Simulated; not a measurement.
**CdH2Se2: complex band structure**

Wanted: the relaxed cell of CdH2Se2, its band edges and its decay constants. It is built by putting Se for O in the CdH2O2 structure of space group C2, with the volume rescaled by atomic radii. The parent structure comes from the Materials Project.

Calculated with an electronic-structure code; r2SCAN DFT, plane waves, PAW files, in the first sound run; inputs show where later runs differ.

This is a report of a sequence of runs, with most program output left out.

The structure was built from a prototype and need not be the compound's stable phase.

### 1. Starting point

The structure is monoclinic, space group C2 (No. 5). Conventional cell: a = 7.326 Å, b = 4.156 Å, c = 5.644 Å, α = 90.00°, β = 95.12°, γ = 90.00°. Nearest to Cd lie 6 Se at 2.71 to 2.80 Å. Nearest to H lie 1 Se at 1.16 Å. Nearest to Se lie 2 H at 1.16 to 2.59 Å and 3 Cd at 2.71 to 2.80 Å. It derives from CdH2O2. Se for O in the CdH2O2 structure of space group C2. Farther neighbours and most contacts between anions are not listed.

Structure file:

```cif
data_structure
_symmetry_space_group_name_H-M 'P 1'
_symmetry_Int_Tables_number 1
_cell_length_a 4.2113
_cell_length_b 4.2113
_cell_length_c 5.6436
_cell_angle_alpha 94.449
_cell_angle_beta 94.449
_cell_angle_gamma 59.129
_cell_volume 85.57
loop_
_atom_site_label
_atom_site_type_symbol
_atom_site_fract_x
_atom_site_fract_y
_atom_site_fract_z
_atom_site_occupancy
Cd1 Cd 0.02282 0.97718 0.00000 1
H2 H 0.41090 0.17408 0.56952 1
H3 H 0.82593 0.58910 0.43048 1
Se4 Se 0.33485 0.27836 0.76405 1
Se5 Se 0.72164 0.66515 0.23595 1
```

### 2. Cell and atoms at rest

The substituted atoms don't fit the parent's cell, so cell and atoms relax together. A small smearing keeps the run stable in case the gap closes on the way.

input.yaml

```yaml
crystal:
  lattice:
    - [3.6629686011, -2.077867001, 0.0]
    - [3.6629686011, 2.077867001, 0.0]
    - [-0.5033626706, 0.0, 5.6211145258]
  atoms:
    - { symbol: Cd, position: [0.022822, 0.977178, 0.0] }
    - { symbol: H, position: [0.410896, 0.174075, 0.56952] }
    - { symbol: H, position: [0.825925, 0.589104, 0.43048] }
    - { symbol: Se, position: [0.334855, 0.278358, 0.764051] }
    - { symbol: Se, position: [0.721642, 0.665145, 0.235949] }
kpoints:
  mp_grid: { grid: [6, 6, 4] }
scf:
  occupations: { method: gaussian, width: 0.03 }
hamiltonian:
  xc: r2scan
output:
  forces: true
  stress: true
relax:
  f_tol: 0.02
  max_steps: 60
  cell: {}
```

Command:

```console
$ dft run input.yaml --threads 2 --pin off --max-ram 4096MiB --backend cpu --events-out ev --progress --plain --runs-dir out
```

Wall time 2.4 min (2 threads of Arm Neoverse V2, shared host); peak memory 0.58 GiB.

Step by step:

| step | energy less that of the first step (eV) | largest force component (eV/Å) | pressure (GPa) | volume (Å³) |
| --- | --- | --- | --- | --- |
| 1 | 0.0000 | 13.8352 | 26.01 | 85.57 |
| 2 | -3.2945 | 3.4943 | 6.84 | 94.78 |
| 3 | -3.7086 | 0.4848 | -0.56 | 100.51 |
| 4 | -3.7267 | 0.3256 | 0.97 | 99.32 |
| 5 | -3.7425 | 0.2260 | 0.74 | 99.92 |
| 6 | -3.7623 | 0.1365 | -0.03 | 101.55 |
| 7 | -3.7660 | 0.0197 | -0.14 | 102.05 |
| 8 | -3.7669 | 0.0123 | -0.08 | 101.70 |
| 9 | -3.7683 | 0.0047 | 0.01 | 101.24 |
| 10 | -3.7685 | 0.0361 | -0.05 | 101.05 |
| 11 | -3.7686 | 0.0005 | 0.00 | 101.11 |
| 12* | -3.7746 | 0.0015 | 0.02 | 101.11 |

Relaxation steps marked * repeat the geometry before them on a plane-wave basis chosen anew for their cell, so energy and pressure can jump there.

The run keeps the 2 symmetry operations that it works with, so distortions that break them were not tested.

| cell as run | before | after | change |
| --- | --- | --- | --- |
| a (Å) | 4.211 | 4.354 | +3.4 % |
| b (Å) | 4.211 | 4.354 | +3.4 % |
| c (Å) | 5.644 | 6.149 | +8.9 % |
| α (°) | 94.45 | 89.99 | -4.7 % |
| β (°) | 94.45 | 89.99 | -4.7 % |
| γ (°) | 59.13 | 60.18 | +1.8 % |
| volume (Å³/atom) | 17.11 | 20.22 | +18.2 % |

The atoms that moved most (Å, as changes of fractional coordinates times the final cell):

| atom | dx | dy | dz | length |
| --- | --- | --- | --- | --- |
| H3 | -0.307 | 0.240 | 0.120 | 0.408 |
| H2 | 0.307 | 0.240 | -0.120 | 0.408 |
| Se4 | 0.196 | -0.152 | 0.148 | 0.289 |
| Se5 | -0.196 | -0.152 | -0.148 | 0.289 |
| Cd1 | 0.000 | -0.176 | 0.000 | 0.176 |

This step gave:

```
free energy  : -19257.4892 eV
Fermi energy : 5.979 eV
pressure     : 0.02403 GPa
```

The largest force component on a free atom ends at 0.0015 eV/Å.

### 3. The bulk crystal and its band edges

The energy window and the wavevectors of the next steps follow from the band edges, so these are searched first, off the mesh as well.

input.yaml

```yaml
crystal:
  lattice:
    - [3.7632500365, -2.1827870965, 0.16357206]
    - [3.7632500365, 2.1827870965, 0.16357206]
    - [-0.2661290369, 0.0, 6.1428408356]
  atoms:
    - { symbol: Cd, position: [0.0630538525, 0.9369461475, 0.0] }
    - { symbol: H, position: [0.3958662505, 0.2690770438, 0.5478551026] }
    - { symbol: H, position: [0.7309229562, 0.6041337495, 0.4521448974] }
    - { symbol: Se, position: [0.3966313244, 0.2703343836, 0.7866586292] }
    - { symbol: Se, position: [0.7296656164, 0.6033686756, 0.2133413708] }
kpoints:
  mp_grid: { grid: [6, 6, 4] }
  band_path: { path: [VBM, CBM], npoints: 30 }
scf:
  occupations: { method: fixed }
hamiltonian:
  xc: r2scan
output:
  eigenvalues: true
  write_potential: true
  write_density: true
  volumetric_format: npy
```

It took 59 s on 2 threads; peak memory 0.55 GiB; 1.9 min of CPU time.

This step gave:

- Fermi energy: 5.178 eV
- gap on the k-mesh: 1.603 eV
- gap on path: 1.603 eV, by band count; negative where bands overlap
- direct gap on path: 2.175 eV
- edge places on path: 0, 0.8317 1/A along the path

Electronic bands along the path, in eV, zero at the Fermi level (highest filled level under fixed occupations); v1 is the highest filled band, c1 the lowest empty one:

| point | v4 | v3 | v2 | v1 | c1 | c2 | c3 | c4 |
| --- | --- | --- | --- | --- | --- | --- | --- | --- |
| VBM | -3.43 | -2.36 | -2.15 | 0.00 | 3.03 | 4.50 | 5.42 | 6.92 |
| halfway | -2.78 | -1.63 | -1.44 | -0.08 | 3.42 | 4.01 | 4.98 | 6.82 |
| CBM | -0.68 | -0.67 | -0.59 | -0.58 | 1.60 | 3.02 | 6.05 | 6.64 |

The searched edges give 1.60 eV, as on the mesh.

### 4. Decaying states in the gap, plane (010), k-mesh 4×10×10

This step: r2SCAN DFT, plane waves, PAW files; complex bands by layer matching along the plane's normal.

The same crystal is laid in a cell whose first two vectors span the (010) plane (indices of the standard conventional cell, whose axes can be ordered otherwise than in the bulk input). At fixed energy and wavevector in the plane the solver finds all kz, real and complex. A few wavevectors are listed, (0, 0) and (0, -0.5) in units of the plane's reciprocal vectors; the slowest state needn't be among them.

input.yaml

```yaml
crystal:
  lattice:
    - [6.148602947, 0.0, 0.0]
    - [0.001069193, 7.533606406, 0.0]
    - [0.000534597, 3.766803203, 2.182787096]
  atoms:
    - { symbol: Cd, position: [0.0, 0.0630538525, 0.873892295] }
    - { symbol: H, position: [0.5478551026, 0.3958662505, 0.8732107933] }
    - { symbol: H, position: [0.4521448974, 0.7309229562, 0.8732107933] }
    - { symbol: Se, position: [0.7866586292, 0.3966313244, 0.8737030592] }
    - { symbol: Se, position: [0.2133413708, 0.7296656164, 0.8737030592] }
kpoints:
  mp_grid: { grid: [4, 10, 10] }
scf:
  occupations: { method: fixed }
hamiltonian:
  xc: r2scan
output:
  eigenvalues: true
  transmission:
    leads: [[0, 0]]
    kpoints: [[0.0, 0.0], [0.0, -0.5]]
    e_range: [-1.0, 2.6]
    de: 0.07
```

The job ended after 2.9 min (2 threads; peak memory 1.8 GiB).

This step gave:

```yaml
free_energy: -19257.4903 eV
fermi_energy: 5.177 eV
level_to_which_the_leads_are_filled: 0.8016 eV from the Fermi level
decay_constant_at_the_filling_level_zone_centre: 0.1464 Å⁻¹
decay_constant_at_the_filling_level_slowest_listed_point: 0.1463 Å⁻¹
```

K parallel (0, 0); values up to 1.5 1/Å, a degenerate pair printed once or twice; energies at which all values exceed this have no row. Im kz of the slowest decaying states against energy, zero at the highest filled level on the SCF mesh:

| energy (eV) | decay 1 (Å⁻¹) | decay 2 (Å⁻¹) | decay 3 (Å⁻¹) | decay 4 (Å⁻¹) |
| --- | --- | --- | --- | --- |
| -1.00 | 0.353 | 0.858 | 0.859 | 0.877 |
| -0.79 | 0.357 | 0.778 | 0.848 | 0.884 |
| -0.65 | 0.0157 | 0.0177 | 0.359 | 0.710 |
| -0.44 | 0.0952 | 0.360 | 0.597 | 0.830 |
| -0.30 | 0.187 | 0.217 | 0.359 | 0.488 |
| -0.09 | 0.166 | 0.299 | 0.358 | 0.394 |
| -0.02 | 0.164 | 0.285 | 0.357 | 0.425 |
| 0.05 | 0.0657 | 0.163 | 0.278 | 0.356 |
| 0.26 | 0.133 | 0.162 | 0.273 | 0.352 |
| 0.40 | 0.159 | 0.160 | 0.274 | 0.349 |
| 0.61 | 0.155 | 0.189 | 0.275 | 0.343 |
| 0.82 | 0.146 | 0.210 | 0.275 | 0.335 |
| 0.96 | 0.138 | 0.222 | 0.275 | 0.329 |
| 1.17 | 0.119 | 0.235 | 0.272 | 0.319 |
| 1.31 | 0.101 | 0.243 | 0.268 | 0.311 |
| 1.52 | 0.0562 | 0.251 | 0.261 | 0.298 |
| 1.66 | 0.255 | 0.255 | 0.288 | 0.562 |
| 1.87 | 0.244 | 0.259 | 0.271 | 0.563 |
| 2.01 | 0.234 | 0.258 | 0.261 | 0.562 |
| 2.22 | 0.216 | 0.235 | 0.261 | 0.554 |
| 2.36 | 0.200 | 0.217 | 0.260 | 0.541 |
| 2.57 | 0.171 | 0.184 | 0.257 | 0.520 |

K parallel (0, 0). Re kz of states that move upwards against energy, zero at the highest filled level on the SCF mesh:

| energy (eV) | channel 1 (Å⁻¹) | channel 2 (Å⁻¹) | channel 3 (Å⁻¹) | channel 4 (Å⁻¹) | channel 5 (Å⁻¹) |
| --- | --- | --- | --- | --- | --- |
| -1.000 | -0.709 | -0.519 | -0.132 | -0.100 | 1.12 |
| -0.790 | -0.613 | -0.415 | -0.0643 | -0.0496 | 1.17 |
| -0.580 | -0.488 | -0.274 | 0.0137 | 1.22 | - |
| -0.370 | 1.27 | - | - | - | - |
| -0.230 | 1.31 | - | - | - | - |
| -0.020 | 1.42 | - | - | - | - |
| 0.190 | - | - | - | - | - |
| 0.400 | - | - | - | - | - |
| 0.610 | - | - | - | - | - |
| 0.820 | - | - | - | - | - |
| 1.030 | - | - | - | - | - |
| 1.170 | - | - | - | - | - |
| 1.380 | - | - | - | - | - |
| 1.590 | - | - | - | - | - |
| 1.800 | 0.0916 | - | - | - | - |
| 2.010 | 0.137 | - | - | - | - |
| 2.220 | 0.175 | - | - | - | - |
| 2.430 | 0.211 | - | - | - | - |

K parallel (0, -0.5); values up to 1.5 1/Å, a degenerate pair printed once or twice; energies at which all values exceed this have no row. Table of Im kz of the slowest decaying states by energy, zero at the highest filled level on the SCF mesh:

| energy (eV) | decay 1 (Å⁻¹) | decay 2 (Å⁻¹) | decay 3 (Å⁻¹) | decay 4 (Å⁻¹) |
| --- | --- | --- | --- | --- |
| -1.00 | 0.552 | 0.659 | 0.863 | 1.29 |
| -0.86 | 0.0392 | 0.558 | 0.629 | 0.863 |
| -0.72 | 0.0531 | 0.561 | 0.599 | 0.862 |
| -0.58 | 0.0207 | 0.563 | 0.571 | 0.860 |
| -0.44 | 0.545 | 0.563 | 0.858 | 1.30 |
| -0.30 | 0.522 | 0.562 | 0.856 | 1.31 |
| -0.16 | 0.501 | 0.559 | 0.853 | 1.31 |
| -0.02 | 0.0731 | 0.483 | 0.555 | 0.849 |
| 0.12 | 0.121 | 0.174 | 0.467 | 0.550 |
| 0.26 | 0.152 | 0.248 | 0.453 | 0.544 |
| 0.40 | 0.174 | 0.298 | 0.441 | 0.536 |
| 0.54 | 0.192 | 0.336 | 0.429 | 0.528 |
| 0.68 | 0.207 | 0.366 | 0.419 | 0.518 |
| 0.89 | 0.224 | 0.401 | 0.404 | 0.500 |
| 1.03 | 0.232 | 0.395 | 0.420 | 0.486 |
| 1.17 | 0.239 | 0.385 | 0.442 | 0.465 |
| 1.31 | 0.245 | 0.376 | 0.451 | 0.797 |
| 1.45 | 0.249 | 0.366 | 0.448 | 0.790 |
| 1.59 | 0.252 | 0.356 | 0.443 | 0.782 |
| 1.73 | 0.254 | 0.345 | 0.436 | 0.775 |
| 1.87 | 0.255 | 0.334 | 0.427 | 0.766 |
| 2.01 | 0.254 | 0.322 | 0.393 | 0.441 |
| 2.15 | 0.253 | 0.31 | 0.366 | 0.444 |
| 2.29 | 0.250 | 0.297 | 0.337 | 0.444 |
| 2.43 | 0.246 | 0.282 | 0.306 | 0.443 |
| 2.57 | 0.240 | 0.267 | 0.270 | 0.439 |

At the listed wavevectors the last open channel is at -0.02 eV and the next at +1.66 eV on the grid. At +0.82 eV, the grid energy nearest the filling level (the middle of the gap on the SCF mesh), the slowest state at the listed wavevectors decays with κ = 0.146 Å⁻¹, its amplitude falling by e over 6.8 Å. Through 1 nm of this crystal that state's transmission falls by exp(−2 × 0.146 Å⁻¹ × 10 Å) = 0.054.

### 5. Complex bands, plane (100), k-mesh 4×6×6

The same for the (100) plane, at (0, 0), (0, -0.5) and (0.5, 0), to see how the decay depends on direction.

input.yaml

```yaml
crystal:
  lattice:
    - [6.148602947, 0.0, 0.0]
    - [0.0, 4.365574193, 0.0]
    - [0.000534597, 2.182787096, 3.766803203]
  atoms:
    - { symbol: Cd, position: [0.0, 0.0630538525, 0.0] }
    - { symbol: H, position: [0.5478551026, 0.7309229562, 0.6649432943] }
    - { symbol: H, position: [0.4521448974, 0.3958662505, 0.3350567057] }
    - { symbol: Se, position: [0.7866586292, 0.7296656164, 0.666965708] }
    - { symbol: Se, position: [0.2133413708, 0.3966313244, 0.333034292] }
kpoints:
  mp_grid: { grid: [4, 6, 6] }
scf:
  occupations: { method: fixed }
hamiltonian:
  xc: r2scan
output:
  eigenvalues: true
  transmission:
    leads: [[0, 0]]
    kpoints: [[0.0, 0.0], [0.0, -0.5], [0.5, 0.0]]
    e_range: [-1.0, 2.6]
    de: 0.09
```

It took 60 s on 2 threads; peak memory 1 GiB; 2 min of CPU time.

This step gave:

```
free energy                                               : -19257.4892 eV
Fermi energy                                              : 5.178 eV
level to which the leads are filled                       : 0.8014 eV from the Fermi level
decay constant at the filling level, zone centre          : 0.1470 Å⁻¹
decay constant at the filling level, slowest listed point : 0.147 Å⁻¹
```

K parallel (0, 0); values up to 1.5 1/Å, a degenerate pair printed once or twice; energies at which all values exceed this have no row. Im kz of the slowest decaying states against energy, zero at the highest filled level on the SCF mesh:

| energy (eV) | decay 1 (Å⁻¹) | decay 2 (Å⁻¹) | decay 3 (Å⁻¹) | decay 4 (Å⁻¹) |
| --- | --- | --- | --- | --- |
| -1.00 | 0.856 | 1.01 | 1.05 | 1.17 |
| -0.82 | 0.862 | 0.997 | 1.03 | 1.10 |
| -0.73 | 0.865 | 0.993 | 1.02 | 1.06 |
| -0.55 | 0.871 | 0.981 | 0.991 | 1.33 |
| -0.46 | 0.0754 | 0.874 | 0.937 | 0.984 |
| -0.28 | 0.126 | 0.834 | 0.880 | 0.969 |
| -0.10 | 0.155 | 0.679 | 0.886 | 0.953 |
| -0.01 | 0.09 | 0.166 | 0.506 | 0.890 |
| 0.17 | 0.182 | 0.511 | 0.899 | 0.929 |
| 0.26 | 0.169 | 0.208 | 0.547 | 0.905 |
| 0.44 | 0.161 | 0.233 | 0.595 | 0.902 |
| 0.62 | 0.155 | 0.248 | 0.627 | 0.872 |
| 0.71 | 0.151 | 0.253 | 0.639 | 0.848 |
| 0.89 | 0.142 | 0.260 | 0.659 | 0.804 |
| 0.98 | 0.135 | 0.263 | 0.667 | 0.786 |
| 1.16 | 0.119 | 0.265 | 0.680 | 0.721 |
| 1.34 | 0.0957 | 0.264 | 0.660 | 0.689 |
| 1.43 | 0.0791 | 0.262 | 0.634 | 0.693 |
| 1.61 | 0.257 | 0.587 | 0.699 | 0.762 |
| 1.70 | 0.253 | 0.563 | 0.701 | 0.754 |
| 1.88 | 0.243 | 0.518 | 0.705 | 0.738 |
| 2.06 | 0.231 | 0.471 | 0.706 | 0.721 |
| 2.15 | 0.223 | 0.447 | 0.707 | 0.712 |
| 2.33 | 0.204 | 0.396 | 0.659 | 0.692 |
| 2.42 | 0.193 | 0.369 | 0.646 | 0.682 |
| 2.60 | 0.166 | 0.307 | 0.627 | 0.661 |

K parallel (0, 0). Table of Re kz of states that move upwards by energy, zero at the highest filled level on the SCF mesh:

| energy (eV) | channel 1 (Å⁻¹) | channel 2 (Å⁻¹) | channel 3 (Å⁻¹) |
| --- | --- | --- | --- |
| -1.00 | -0.284 | -0.155 | -0.100 |
| -0.91 | -0.255 | -0.118 | -0.0810 |
| -0.82 | -0.225 | -0.0804 | -0.0597 |
| -0.73 | -0.191 | -0.0390 | -0.0340 |
| -0.64 | -0.152 | - | - |
| -0.55 | -0.0825 | 0.0340 | 0.0438 |
| -0.46 | 0.0854 | - | - |
| -0.28 | 0.204 | - | - |
| -0.19 | 0.285 | - | - |
| -0.10 | 0.404 | - | - |
| -0.01 | - | - | - |
| 0.08 | - | - | - |
| 0.17 | - | - | - |
| 0.26 | - | - | - |
| 0.35 | - | - | - |
| 0.44 | - | - | - |
| 0.53 | - | - | - |
| 0.62 | - | - | - |
| 0.71 | - | - | - |
| 0.89 | - | - | - |
| 0.98 | - | - | - |
| 1.07 | - | - | - |
| 1.16 | - | - | - |
| 1.25 | - | - | - |
| 1.34 | - | - | - |
| 1.43 | - | - | - |
| 1.52 | - | - | - |
| 1.61 | 0.0171 | - | - |
| 1.70 | 0.0630 | - | - |
| 1.79 | 0.0890 | - | - |
| 1.88 | 0.110 | - | - |
| 2.06 | 0.147 | - | - |
| 2.15 | 0.163 | - | - |
| 2.24 | 0.179 | - | - |
| 2.33 | 0.195 | - | - |
| 2.42 | 0.210 | - | - |
| 2.51 | 0.225 | - | - |
| 2.60 | 0.240 | - | - |

(Continued in part 2 of 2.)

[Logs are printed without paths, hosts, clocks, repeated set-up lines and the standing remarks that a program may print on its own settings, such as how far it seeks lower states.]

[Hosts, paths, dates, database ids (printed as entryN), source tags and the programs' standing remarks are cut or masked in the printed files.]
